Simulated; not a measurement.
**A CaSnO3/PbZrO3 heterostructure: alignment and tunnelling**

Wanted: offsets, T(E) and decay with thickness for CaSnO3/PbZrO3. The lead is CaSnO3 perovskite(001) and the layer set into it PbZrO3 perovskite(001), on a common net of side 4.06 Å (+0.0 % and -3.1 % against typed lattice constants near PBE's). Layer spacings come from each crystal relaxed along the normal on that net, and the joins take the mean spacing. The first steps treat the bulk crystals alone. PBEsol has lattice constants of its own, so the true strain differs.

Main program and level: unnamed code; PBEsol DFT, plane waves, PAW files, in the first sound run; inputs show where later runs differ.

The structure was built from a prototype and need not be the compound's stable phase.

## 1. Set-up

It takes space group Pm-3m (No. 221, cubic). Conventional cell: a = 4.060 Å, b = 4.060 Å, c = 4.060 Å, α = 90.00°, β = 90.00°, γ = 90.00°. Nearest to O lie 2 Sn at 2.03 Å and 4 Ca at 2.87 Å. Ca has 12 O at 2.87 Å nearest. Nearest to Sn lie 6 O at 2.03 Å. Farther neighbours and most contacts between anions are not listed.

## 2. Relaxing along the normal, strain 0, crystal CaSnO3 perovskite(001)

The crystal is held to the common net and relaxed along the normal.

Contents of input.yaml:

```yaml
crystal:
  lattice:
    - [4.06, 0.0, 0.0]
    - [0.0, 4.06, 0.0]
    - [0.0, 0.0, 4.06]
  atoms:
    - { symbol: O, position: [0.5, 0.5, 0.0] }
    - { symbol: Ca, position: [0.0, 0.0, 0.0] }
    - { symbol: O, position: [0.5, 0.0, 0.5] }
    - { symbol: O, position: [0.0, 0.5, 0.5] }
    - { symbol: Sn, position: [0.5, 0.5, 0.5] }
kpoints:
  mp_grid: { grid: [6, 6, 6] }
scf:
  occupations: { method: fixed }
  max_iter: 120
hamiltonian:
  xc: pbesol
output: {}
relax:
  f_tol: 0.01
  max_steps: 40
  cell: { fix: [a, b, angles] }
```

On the command line:

```sh
$ dft run input.yaml --threads 8 --pin off --max-ram 20480MiB --backend cpu --events-out ev --progress --plain --runs-dir out
```

Numbers of over 12 decimals in the logs are rounded to 6 here.

What it wrote:

```text
Warning: crystal.symmetry: narrowed to the stabiliser of the fixed cell quantities (relax.cell.fix) — unitary ops 48 → 16. The narrowing is safe, since a smaller group never makes results wrong: the run goes on under it, on as many k-points as the starting group would need, or more. Excluded: 32 operations that would move a fixed cell quantity at a test strain (relax.cell.fix fixes a, b, alpha, beta, gamma). The cell can leave their symmetry as it relaxes.
Engine: dft, x86_64-unknown-linux-gnu
Pseudopotentials: kind: paw
Pseudopotential: O, paw, valence charge 6, recommended cutoff 420 eV (normal), O.paw
Pseudopotential: Ca, paw, valence charge 10, recommended cutoff 420 eV (normal), Ca.paw
Pseudopotential: Sn, paw, valence charge 14, recommended cutoff 420 eV (normal), Sn.paw
Functional definition: PBEsol
  exchange = pbesol_x
  correlation = pbesol_c
Crystal: 5 atoms, lattice volume = 66.923 Å³
Basis set: ecut = 420 eV, 1357 PW (Γ), exchange–correlation on 60×60×60 points (8 copies of the dense FFT grid, shifted against one another)
Bands: 26, of which v1, the nominal top of the filled ones, is band 21 counted from 1 (20 counted from 0)
Symmetry: 16 space group operations
k-points: 40 of 216
Non-local potential: O, projectors of the file, l = 0: 2, l = 1: 2, l = 2: 1
Non-local potential: Ca, projectors of the file, l = 0: 3, l = 1: 2, l = 2: 2
Non-local potential: Sn, projectors of the file, l = 0: 2, l = 1: 2, l = 2: 2, l = 3: 2
PAW form: soft (Blöchl's): semilocal exchange-correlation on the pseudo side does not see the compensation charge
PAW frozen core: O, regenerated for the run's functional, and the local potential with it (the file was generated under x = pbe(κ = 0.804, μ = 0.219515), c = pbe(β = 0.066725))
PAW frozen core: Ca, regenerated for the run's functional, and the local potential with it (the file was generated under x = pbe(κ = 0.804, μ = 0.219515), c = pbe(β = 0.066725))
PAW frozen core: Sn, regenerated for the run's functional, and the local potential with it (the file was generated under x = pbe(κ = 0.804, μ = 0.219515), c = pbe(β = 0.066725))
PAW one-centre angular grid: O, 110 points (default); XC on 64 Gauss nodes
PAW one-centre angular grid: Ca, 110 points (default); XC on 64 Gauss nodes
PAW one-centre angular grid: Sn, 590 points (default); XC on 64 Gauss nodes
Initial density: superposition of atomic densities (neutral atoms: chi_scale 0, normalization atom), corrected by the library's trained network
Initial wavefunctions: pseudopotential atomic-orbital guess
Functional: x = pbesol(κ = 0.804, μ = 0.123457), c = pbesol(β = 0.046)
SCF iter   1: F=—  HF=-9429.120453 eV  |F-HF|=—  |Δ(HF+E_count)|=         —  Δρ=1.60e-2  dr2=1.44e-1  ethr=1.77e-3  ⟨swp⟩=5.3  Hψ=4261  notcnv=0  defer=69
preconditioner: auto → Resta (q_TF=auto, 2.524 Å⁻¹)  ε∞=3.8  [insulator: Δε(μ)=1.169 eV  Ē_g=17.236 eV  n_scr=18 (ndim 8)  ℏωp=28.7 eV  f_vac=0.004  ε∞_Penn≈3.8]
SCF iter   2: F=—  HF=-9429.082505 eV  |F-HF|=—  |Δ(HF+E_count)|=   3.79e-2  Δρ=3.28e-3  dr2=3.12e-3  ethr=3.44e-4  ⟨swp⟩=2.0  Hψ=1799  notcnv=0  defer=103
SCF iter   3: F=—  HF=-9429.081750 eV  |F-HF|=—  |Δ(HF+E_count)|=   7.56e-4  Δρ=1.21e-3  dr2=6.27e-4  ethr=7.43e-6  ⟨swp⟩=3.1  Hψ=1765  notcnv=0  defer=74
automatic band count: iteration 3 solves 25 bands in place of 26: the levels show a gap, and the empty bands left out lie too high to hold charge; the band table lists the bands solved (type scf.n_extra_bands for more)
SCF iter   4: F=—  HF=-9429.081724 eV  |F-HF|=—  |Δ(HF+E_count)|=   2.58e-5  Δρ=2.75e-4  dr2=4.49e-5  ethr=1.49e-6  ⟨swp⟩=2.6  Hψ=1812  notcnv=0  defer=71
SCF iter   5: F=—  HF=-9429.081703 eV  |F-HF|=—  |Δ(HF+E_count)|=   2.09e-5  Δρ=3.42e-5  dr2=1.00e-6  ethr=1.07e-7  ⟨swp⟩=2.6  Hψ=1784  notcnv=0  defer=6
SCF iter   6: F=-9429.081703 eV  HF=-9429.081703 eV  |F-HF|=3.54e-9  |Δ(HF+E_count)|=   5.90e-7  Δρ=6.25e-6  dr2=3.70e-8  ethr=2.38e-10  ⟨swp⟩=5.0  Hψ=3768  notcnv=0
SCF 1 converged in 6 iterations: F = -9429.081703 eV  dr2 = 3.70e-8
  greatest PAW one-centre occupation: 0.997 electrons in one spin orbital (limit 2), on the Sn atom at site 4 (counted from 0), in its partial waves of l = 2
relax step   1: F+E_penalty+E_count = -9429.08170338 eV  Δ(F+E_penalty+E_count) = +0.000e0 eV  max|allowed force component| = 1.388e-29 eV/Å  Δτ_max = 0.0000 Å  P = -4.578 GPa  Ω = 66.923 Å³  fix = [a, b, alpha, beta, gamma]  reactions: a -4.578, b -4.578 GPa  (6 SCF iters, dr2 threshold 1.00e-7 eV, accepted)
Crystal: 5 atoms, lattice volume = 66.181 Å³
Basis set: ecut = 420 eV, 1325 PW (Γ), exchange–correlation on 60×60×60 points (8 copies of the dense FFT grid, shifted against one another)
Initial density: handed on by an earlier stage of this run
Initial wavefunctions: those handed on with the density
iter 1 solved again at ethr=4.28e-6 eV; its pass at ethr=3.10e-3 eV (dr2=1.80e-3 eV) is discarded
SCF iter   1: F=—  HF=-9429.098669 eV  |F-HF|=—  |Δ(HF+E_count)|=         —  Δρ=2.04e-3  dr2=1.79e-3  ethr=4.28e-6  ⟨swp⟩=2.7  Hψ=5391  notcnv=0  defer=53
automatic band count: iteration 1 solves 25 bands in place of 26: the levels show a gap, and the empty bands left out lie too high to hold charge; the band table lists the bands solved (type scf.n_extra_bands for more)
preconditioner: auto → Resta (q_TF=auto, 2.529 Å⁻¹)  ε∞=3.8  [insulator: Δε(μ)=1.467 eV  Ē_g=17.226 eV  n_scr=18 (ndim 8)  ℏωp=28.9 eV  f_vac=0.000  ε∞_Penn≈3.8]
SCF iter   2: F=—  HF=-9429.098296 eV  |F-HF|=—  |Δ(HF+E_count)|=   3.73e-4  Δρ=7.15e-4  dr2=3.28e-4  ethr=4.27e-6  ⟨swp⟩=2.2  Hψ=1537  notcnv=0  defer=74
SCF iter   3: F=—  HF=-9429.098224 eV  |F-HF|=—  |Δ(HF+E_count)|=   7.16e-5  Δρ=4.14e-4  dr2=9.30e-5  ethr=7.82e-7  ⟨swp⟩=2.0  Hψ=1290  notcnv=0  defer=33
SCF iter   4: F=—  HF=-9429.098214 eV  |F-HF|=—  |Δ(HF+E_count)|=   1.02e-5  Δρ=1.32e-4  dr2=1.20e-5  ethr=2.21e-7  ⟨swp⟩=2.5  Hψ=1713  notcnv=0  defer=80
SCF iter   5: F=—  HF=-9429.098213 eV  |F-HF|=—  |Δ(HF+E_count)|=   1.30e-6  Δρ=5.08e-5  dr2=1.10e-6  ethr=2.86e-8  ⟨swp⟩=2.0  Hψ=1441  notcnv=0  defer=80
SCF iter   6: F=-9429.098213 eV  HF=-9429.098213 eV  |F-HF|=1.61e-8  |Δ(HF+E_count)|=   1.24e-7  Δρ=1.23e-5  dr2=8.71e-8  ethr=1.19e-9  ⟨swp⟩=4.9  Hψ=3834  notcnv=0
SCF 2 converged in 6 iterations: F = -9429.098213 eV  dr2 = 8.71e-8
relax step   2: F+E_penalty+E_count = -9429.09821280 eV  Δ(F+E_penalty+E_count) = -1.651e-2 eV  max|allowed force component| = 1.649e-29 eV/Å  Δτ_max = 0.0000 Å  P = -2.872 GPa  Ω = 66.181 Å³  energy of the carried Pulay correction = +3.138e-3 eV  fix = [a, b, alpha, beta, gamma]  reactions: a -3.742, b -3.742 GPa  (6 SCF iters, dr2 threshold 5.00e-7 eV, accepted)
Crystal: 5 atoms, lattice volume = 65.937 Å³
Basis set: ecut = 420 eV, 1301 PW (Γ), exchange–correlation on 60×60×60 points (8 copies of the dense FFT grid, shifted against one another)
iter 1 solved again at ethr=5.54e-7 eV; its pass at ethr=3.10e-3 eV (dr2=2.33e-4 eV) is discarded
SCF iter   1: F=—  HF=-9429.100121 eV  |F-HF|=—  |Δ(HF+E_count)|=         —  Δρ=6.93e-4  dr2=2.10e-4  ethr=5.54e-7  ⟨swp⟩=3.0  Hψ=4876  notcnv=0  defer=56
automatic band count: iteration 1 solves 25 bands in place of 26: the levels show a gap, and the empty bands left out lie too high to hold charge; the band table lists the bands solved (type scf.n_extra_bands for more)
preconditioner: auto → Resta (q_TF=auto, 2.531 Å⁻¹)  ε∞=3.8  [insulator: Δε(μ)=1.509 eV  Ē_g=17.243 eV  n_scr=18 (ndim 8)  ℏωp=28.9 eV  f_vac=0.000  ε∞_Penn≈3.8]
SCF iter   2: F=—  HF=-9429.100063 eV  |F-HF|=—  |Δ(HF+E_count)|=   5.78e-5  Δρ=2.38e-4  dr2=3.75e-5  ethr=5.00e-7  ⟨swp⟩=2.0  Hψ=1435  notcnv=0  defer=56
SCF iter   3: F=—  HF=-9429.100057 eV  |F-HF|=—  |Δ(HF+E_count)|=   5.88e-6  Δρ=1.40e-4  dr2=1.09e-5  ethr=8.93e-8  ⟨swp⟩=2.0  Hψ=1264  notcnv=0  defer=57
SCF iter   4: F=—  HF=-9429.100056 eV  |F-HF|=—  |Δ(HF+E_count)|=   1.10e-6  Δρ=5.07e-5  dr2=1.80e-6  ethr=2.61e-8  ⟨swp⟩=2.4  Hψ=1567  notcnv=0  defer=59
SCF iter   5: F=-9429.100056 eV  HF=-9429.100056 eV  |F-HF|=4.54e-9  |Δ(HF+E_count)|=   2.48e-7  Δρ=1.65e-5  dr2=1.22e-7  ethr=1.19e-9  ⟨swp⟩=5.1  Hψ=3947  notcnv=0
SCF 3 converged in 5 iterations: F = -9429.100056 eV  dr2 = 1.22e-7
relax step   3: F+E_penalty+E_count = -9429.10005585 eV  Δ(F+E_penalty+E_count) = -1.843e-3 eV  max|allowed force component| = 9.245e-29 eV/Å  Δτ_max = 0.0000 Å  P = -2.275 GPa  Ω = 65.937 Å³  energy of the carried Pulay correction = +4.178e-3 eV  fix = [a, b, alpha, beta, gamma]  reactions: a -3.456, b -3.456 GPa  (5 SCF iters, dr2 threshold 5.00e-7 eV, accepted)
[...]
relax step   4: F+E_penalty+E_count = -9429.09998878 eV  Δ(F+E_penalty+E_count) = +6.707e-5 eV  max|allowed force component| = 1.414e-28 eV/Å  Δτ_max = 0.0000 Å  P = -2.317 GPa  Ω = 65.954 Å³  energy of the carried Pulay correction = +4.106e-3 eV  fix = [a, b, alpha, beta, gamma]  reactions: a -3.477, b -3.477 GPa  (4 SCF iters, dr2 threshold 1.86e-8 eV, accepted)
[...]
relax step   5: F+E_penalty+E_count = -9429.09653221 eV  Δ(F+E_penalty+E_count) = +3.457e-3 eV  max|allowed force component| = 7.163e-29 eV/Å  Δτ_max = 0.0000 Å  P = -2.402 GPa  Ω = 65.954 Å³  fix = [a, b, alpha, beta, gamma]  reactions: a -3.521, b -3.521 GPa  stress off target by 1.64e-1 GPa on what of the cell is left free  SCF on the basis re-selected at this cell (its energy is not comparable with the rows above)  (6 SCF iters)
[...]
relax step   6: F+E_penalty+E_count = -9429.09668431 eV  Δ(F+E_penalty+E_count) = -1.521e-4 eV  max|allowed force component| = 5.869e-29 eV/Å  Δτ_max = 0.0000 Å  P = -2.323 GPa  Ω = 65.922 Å³  energy of the carried Pulay correction = +1.355e-4 eV  fix = [a, b, alpha, beta, gamma]  reactions: a -3.484, b -3.484 GPa  (5 SCF iters, dr2 threshold 6.74e-8 eV, accepted)
iter 1 solved again at ethr=5.54e-8 eV; its pass at ethr=3.10e-3 eV (dr2=2.33e-5 eV) is discarded
SCF iter   1: F=—  HF=-9429.096620 eV  |F-HF|=—  |Δ(HF+E_count)|=         —  Δρ=1.10e-5  dr2=2.36e-8  ethr=5.54e-8  ⟨swp⟩=3.8  Hψ=7413  notcnv=0  defer=109
preconditioner: auto → Resta (q_TF=auto, 2.531 Å⁻¹)  ε∞=3.8  [insulator: Δε(μ)=1.508 eV  Ē_g=17.426 eV  n_scr=18 (ndim 8)  ℏωp=28.9 eV  f_vac=0.000  ε∞_Penn≈3.8]
SCF iter   2: F=—  HF=-9429.096519 eV  |F-HF|=—  |Δ(HF+E_count)|=   1.01e-4  Δρ=5.50e-6  dr2=9.78e-9  ethr=5.61e-11  ⟨swp⟩=3.2  Hψ=2520  notcnv=0  defer=85
SCF iter   3: F=—  HF=-9429.096519 eV  |F-HF|=—  |Δ(HF+E_count)|=  4.07e-10  Δρ=3.29e-6  dr2=2.18e-9  ethr=2.33e-11  ⟨swp⟩=2.0  Hψ=1214  notcnv=0  defer=85
SCF iter   4: F=—  HF=-9429.096519 eV  |F-HF|=—  |Δ(HF+E_count)|=   1.72e-9  Δρ=9.89e-7  dr2=5.43e-10  ethr=5.19e-12  ⟨swp⟩=2.4  Hψ=1719  notcnv=0  defer=85
SCF iter   5: F=—  HF=-9429.096519 eV  |F-HF|=—  |Δ(HF+E_count)|=  3.27e-11  Δρ=4.27e-7  dr2=5.24e-11  ethr=1.29e-12  ⟨swp⟩=2.0  Hψ=1341  notcnv=0  defer=85
SCF iter   6: F=-9429.096519 eV  HF=-9429.096519 eV  |F-HF|=7.28e-12  |Δ(HF+E_count)|=  1.46e-11  Δρ=2.21e-7  dr2=1.46e-11  ethr=1.00e-12  ⟨swp⟩=4.6  Hψ=3292  notcnv=0
SCF 7 converged in 6 iterations: F = -9429.096519 eV  dr2 = 1.46e-11
relax step   7: F+E_penalty+E_count = -9429.09651873 eV  Δ(F+E_penalty+E_count) = +1.656e-4 eV  max|allowed force component| = 6.690e-29 eV/Å  Δτ_max = 0.0000 Å  P = -2.324 GPa  Ω = 65.922 Å³  fix = [a, b, alpha, beta, gamma]  reactions: a -3.484, b -3.484 GPa  stress off target by 4.25e-3 GPa on what of the cell is left free  SCF on the basis re-selected at this cell (its energy is not comparable with the rows above)  (6 SCF iters)
basis re-selected at this cell: Δ(F+E_penalty+E_count) = +1.656e-4 eV, ΔP = -0.002 GPa vs the last step (what re-selecting the basis moved, of the pressure what is left beyond the Pulay correction that the steps carried, after the strain that the cell walked since its last selection, with what the two solves' SCF thresholds leave and, on support functions, any second-order correction that the steps lacked; it is no m [...]
SCF converged after 6 iterations
Free energy (F): -9429.096519 eV
Harris-Foulkes:  -9429.096519 eV  (|F-HF|=7.28e-12)
Internal energy: -9429.096519 eV  (E = F + TS)
E sigma→0 (E₀):  -9429.096519 eV
Fermi energy:    8.631780 eV
--- Per-component energies (eV) ---
  E_band       = -181.816724
  E_kinetic    = 991.929668
  E_local      = -2483.087566  (includes V_loc(G=0)·N_el)
  E_nonlocal   = 182.097057
  E_hartree    = 1109.478673
  E_xc         = -731.382227
  E_vxc        = -545.837058  (∫ρ·V_xc dr)
  E_paw        = -5371.447799  (= ΣΔE_a)
  E_vpaw       = -545.883467  (= ΣTr[D̂ρ^β])
  E_aug_tail   = 0.007287  (compensation charges beyond the density's cutoff)
  E_ewald      = -3127.201110
  E_core_change = 0.509498  (= ΣΔE_core)
  E_smearing   = -0.000000  (= −TS)
  E_closure    = -0.000000  (closes the sum)
  Σ components = -9429.096519   (vs F -9429.096519, Δ=0.00e0)
--- Forces (eV/Å), atoms counted from 1 ---
  atom   1  O     -0.00000000    -0.00000000    -0.00000000
  atom   2  Ca    -0.00000000     0.00000000     0.00000000
  atom   3  O     -0.00000000    -0.00000000    -0.00000000
  atom   4  O      0.00000000    -0.00000000     0.00000000
  atom   5  Sn     0.00000000    -0.00000000    -0.00000000
  max |Σ_I F_I| component: 2.79e-28 eV/Å
--- Stress (GPa, compression-positive) ---
       -3.484277       0.000000       0.000000
        0.000000      -3.484277       0.000000
        0.000000       0.000000      -0.004247
  P = ⅓ Tr σ = -2.3243 GPa (-23.243 kbar)
--- Relaxed structure (5 steps of the walk, 5 accepted, 2 SCFs on fresh bases) ---
  F+E_penalty+E_count = -9429.09651873 eV   max|allowed force component| = 6.690e-29 eV/Å   (the final SCF, on the basis selected at the relaxed cell)
  cell:  # Å, volume = 65.9218 Å³
    - [4.06, 0.0, 0.0]
    - [0.0, 4.06, 0.0]
    - [0.0, 0.0, 3.999233]
  atoms:
    - { symbol: O, position: [0.500000, 0.500000, 0.0] }
    - { symbol: Ca, position: [0, 0, 0.0] }
    - { symbol: O, position: [0.500000, 0, 0.5] }
    - { symbol: O, position: [0, 0.500000, 0.5] }
    - { symbol: Sn, position: [0.500000, 0.500000, 0.5] }
```

The job ended after 2.7 s (8 threads of INTEL XEON PLATINUM 8581C at 2.10GHz (Emerald Rapids), shared host; peak memory 0.52 GiB).

The steps of the relaxation:

| step | energy less that of the first step (eV) | largest force component (eV/Å) | pressure (GPa) | volume (Å³) |
| --- | --- | --- | --- | --- |
| 1 | 0.0000 | 0.0000 | -4.58 | 66.92 |
| 2 | -0.0165 | 0.0000 | -2.87 | 66.18 |
| 3 | -0.0184 | 0.0000 | -2.28 | 65.94 |
| 4 | -0.0183 | 0.0000 | -2.32 | 65.95 |
| 5* | -0.0148 | 0.0000 | -2.40 | 65.95 |
| 6 | -0.0150 | 0.0000 | -2.32 | 65.92 |
| 7* | -0.0148 | 0.0000 | -2.32 | 65.92 |

Relaxation steps marked * repeat the geometry before them on a plane-wave basis chosen anew for their cell, so energy and pressure can jump there.

| cell as run | before | after | change |
| --- | --- | --- | --- |
| a (Å) | 4.060 | 4.060 | +0.0 % |
| b (Å) | 4.060 | 4.060 | +0.0 % |
| c (Å) | 4.060 | 3.999 | -1.5 % |
| volume (Å³/atom) | 13.38 | 13.18 | -1.5 % |

The relaxed structure:

```xyz
5
Lattice="4.0600 0.0000 0.0000 0.0000 4.0600 0.0000 0.0000 0.0000 3.9992" Properties=species:S:1:pos:R:3 pbc="T T T"
O     2.0300    2.0300    0.0000
Ca    0.0000    0.0000    0.0000
O     2.0300    0.0000    1.9996
O     0.0000    2.0300    1.9996
Sn    2.0300    2.0300    1.9996
```

Numbers from this step:

| Quantity | Value |
| --- | --- |
| free energy | -9429.0965 eV |
| Fermi energy | 8.632 eV |
| pressure | -2.324 GPa |

The cell shrank by 1.5 % in volume.

## 3. Band edges, strain 0, crystal CaSnO3 perovskite(001)

The band edges of this cell are searched, off the mesh as well.

Edit input.yaml of step 2 so:

```diff
@@ -4,3 +4,3 @@
     - [0.0, 4.06, 0.0]
-    - [0.0, 0.0, 4.06]
+    - [0.0, 0.0, 3.9992334142]
   atoms:
@@ -13,2 +13,3 @@
   mp_grid: { grid: [6, 6, 6] }
+  band_path: { path: [VBM, CBM], npoints: 24 }
 scf:
@@ -18,6 +19,7 @@
   xc: pbesol
-output: {}
-relax:
-  f_tol: 0.01
-  max_steps: 40
-  cell: { fix: [a, b, angles] }
+output:
+  eigenvalues: true
+checkpoint:
+  write: CaSnO3.run
+  compress: false
+  write_wavefunctions: false
```

What it wrote:

```text
[...]
Crystal: 5 atoms, lattice volume = 65.922 Å³
Basis set: ecut = 420 eV, 1301 PW (Γ)
Bands: 26, of which v1, the nominal top of the filled ones, is band 21 counted from 1 (20 counted from 0)
Symmetry: 16 space group operations
[...]
k-points: 40 of 216
[...]
SCF iter   1: F=—  HF=-9429.134896 eV  |F-HF|=—  |Δ(HF+E_count)|=         —  Δρ=1.60e-2  dr2=1.42e-1  ethr=1.77e-3  ⟨swp⟩=5.2  Hψ=4280  notcnv=0  defer=68
[...]
SCF iter   7: F=-9429.096637 eV  HF=-9429.096637 eV  |F-HF|=2.78e-9  |Δ(HF+E_count)|=   4.12e-7  Δρ=4.59e-6  dr2=1.71e-8  ethr=2.38e-10  ⟨swp⟩=10.3  Hψ=4574  notcnv=0
SCF 1 converged in 7 iterations: F = -9429.096637 eV  dr2 = 1.71e-8
[...]
NSCF: frozen V_eff on 40 k-points
[...]
SCF converged after 7 iterations
Free energy (F): -9429.096637 eV
[...]
Internal energy: -9429.096637 eV  (E = F + TS)
E sigma→0 (E₀):  -9429.096637 eV
Fermi energy:    8.631843 eV
[...]
--- Band table (eV; the first three rows and the last of 40) ---
  k-point 0: bands = [... 17 lower, 7.5757, 7.6164, 7.6223, 7.6223, 10.1404, 13.0755, 13.1632, 13.4948, ... 1 higher]
  k-point 1: bands = [... 17 lower, 7.4224, 7.4224, 7.5724, 7.5724, 11.1362, 13.3490, 13.4928, 14.0093, ... 1 higher]
  k-point 2: bands = [... 17 lower, 7.2386, 7.2386, 7.4701, 7.4701, 13.0068, 13.9455, 14.1165, 14.3728, ... 1 higher]
  k-point 39: bands = [... 17 lower, 7.9927, 8.6109, 8.6318, 8.6318, 13.5014, 13.5014, 13.5048, 15.1765, ... 1 higher]
```

Wall time 1.4 s (8 threads); peak memory 0.47 GiB.

This step gave:

```
free energy         : -9429.0966 eV
gap on the k-mesh   : 1.509 eV
gap on path         : 1.509 eV, by band count; negative where bands overlap
edge places on path : 0, 1.347 1/A along the path
```

Electronic bands along the path, in eV, zero at the Fermi level (highest filled level under fixed occupations); v1 is the highest filled band, c1 the lowest empty one:

| point | v4 | v3 | v2 | v1 | c1 | c2 | c3 | c4 |
| --- | --- | --- | --- | --- | --- | --- | --- | --- |
| VBM | -0.64 | -0.02 | 0.00 | 0.00 | 4.87 | 4.87 | 4.87 | 6.54 |
| halfway | -2.14 | -0.71 | -0.70 | -0.58 | 4.88 | 5.55 | 5.58 | 6.02 |
| CBM | -1.06 | -1.02 | -1.01 | -1.01 | 1.51 | 4.44 | 4.53 | 4.86 |

The searched edges give 1.51 eV, as on the mesh.

[end of part 1 of 5]

[Logs are printed without paths, hosts, clocks, repeated set-up lines and the standing remarks that a program may print on its own settings, such as how far it seeks lower states.]

[Hosts, paths, dates, database ids (printed as entryN), source tags and the programs' standing remarks are cut or masked in the printed files.]
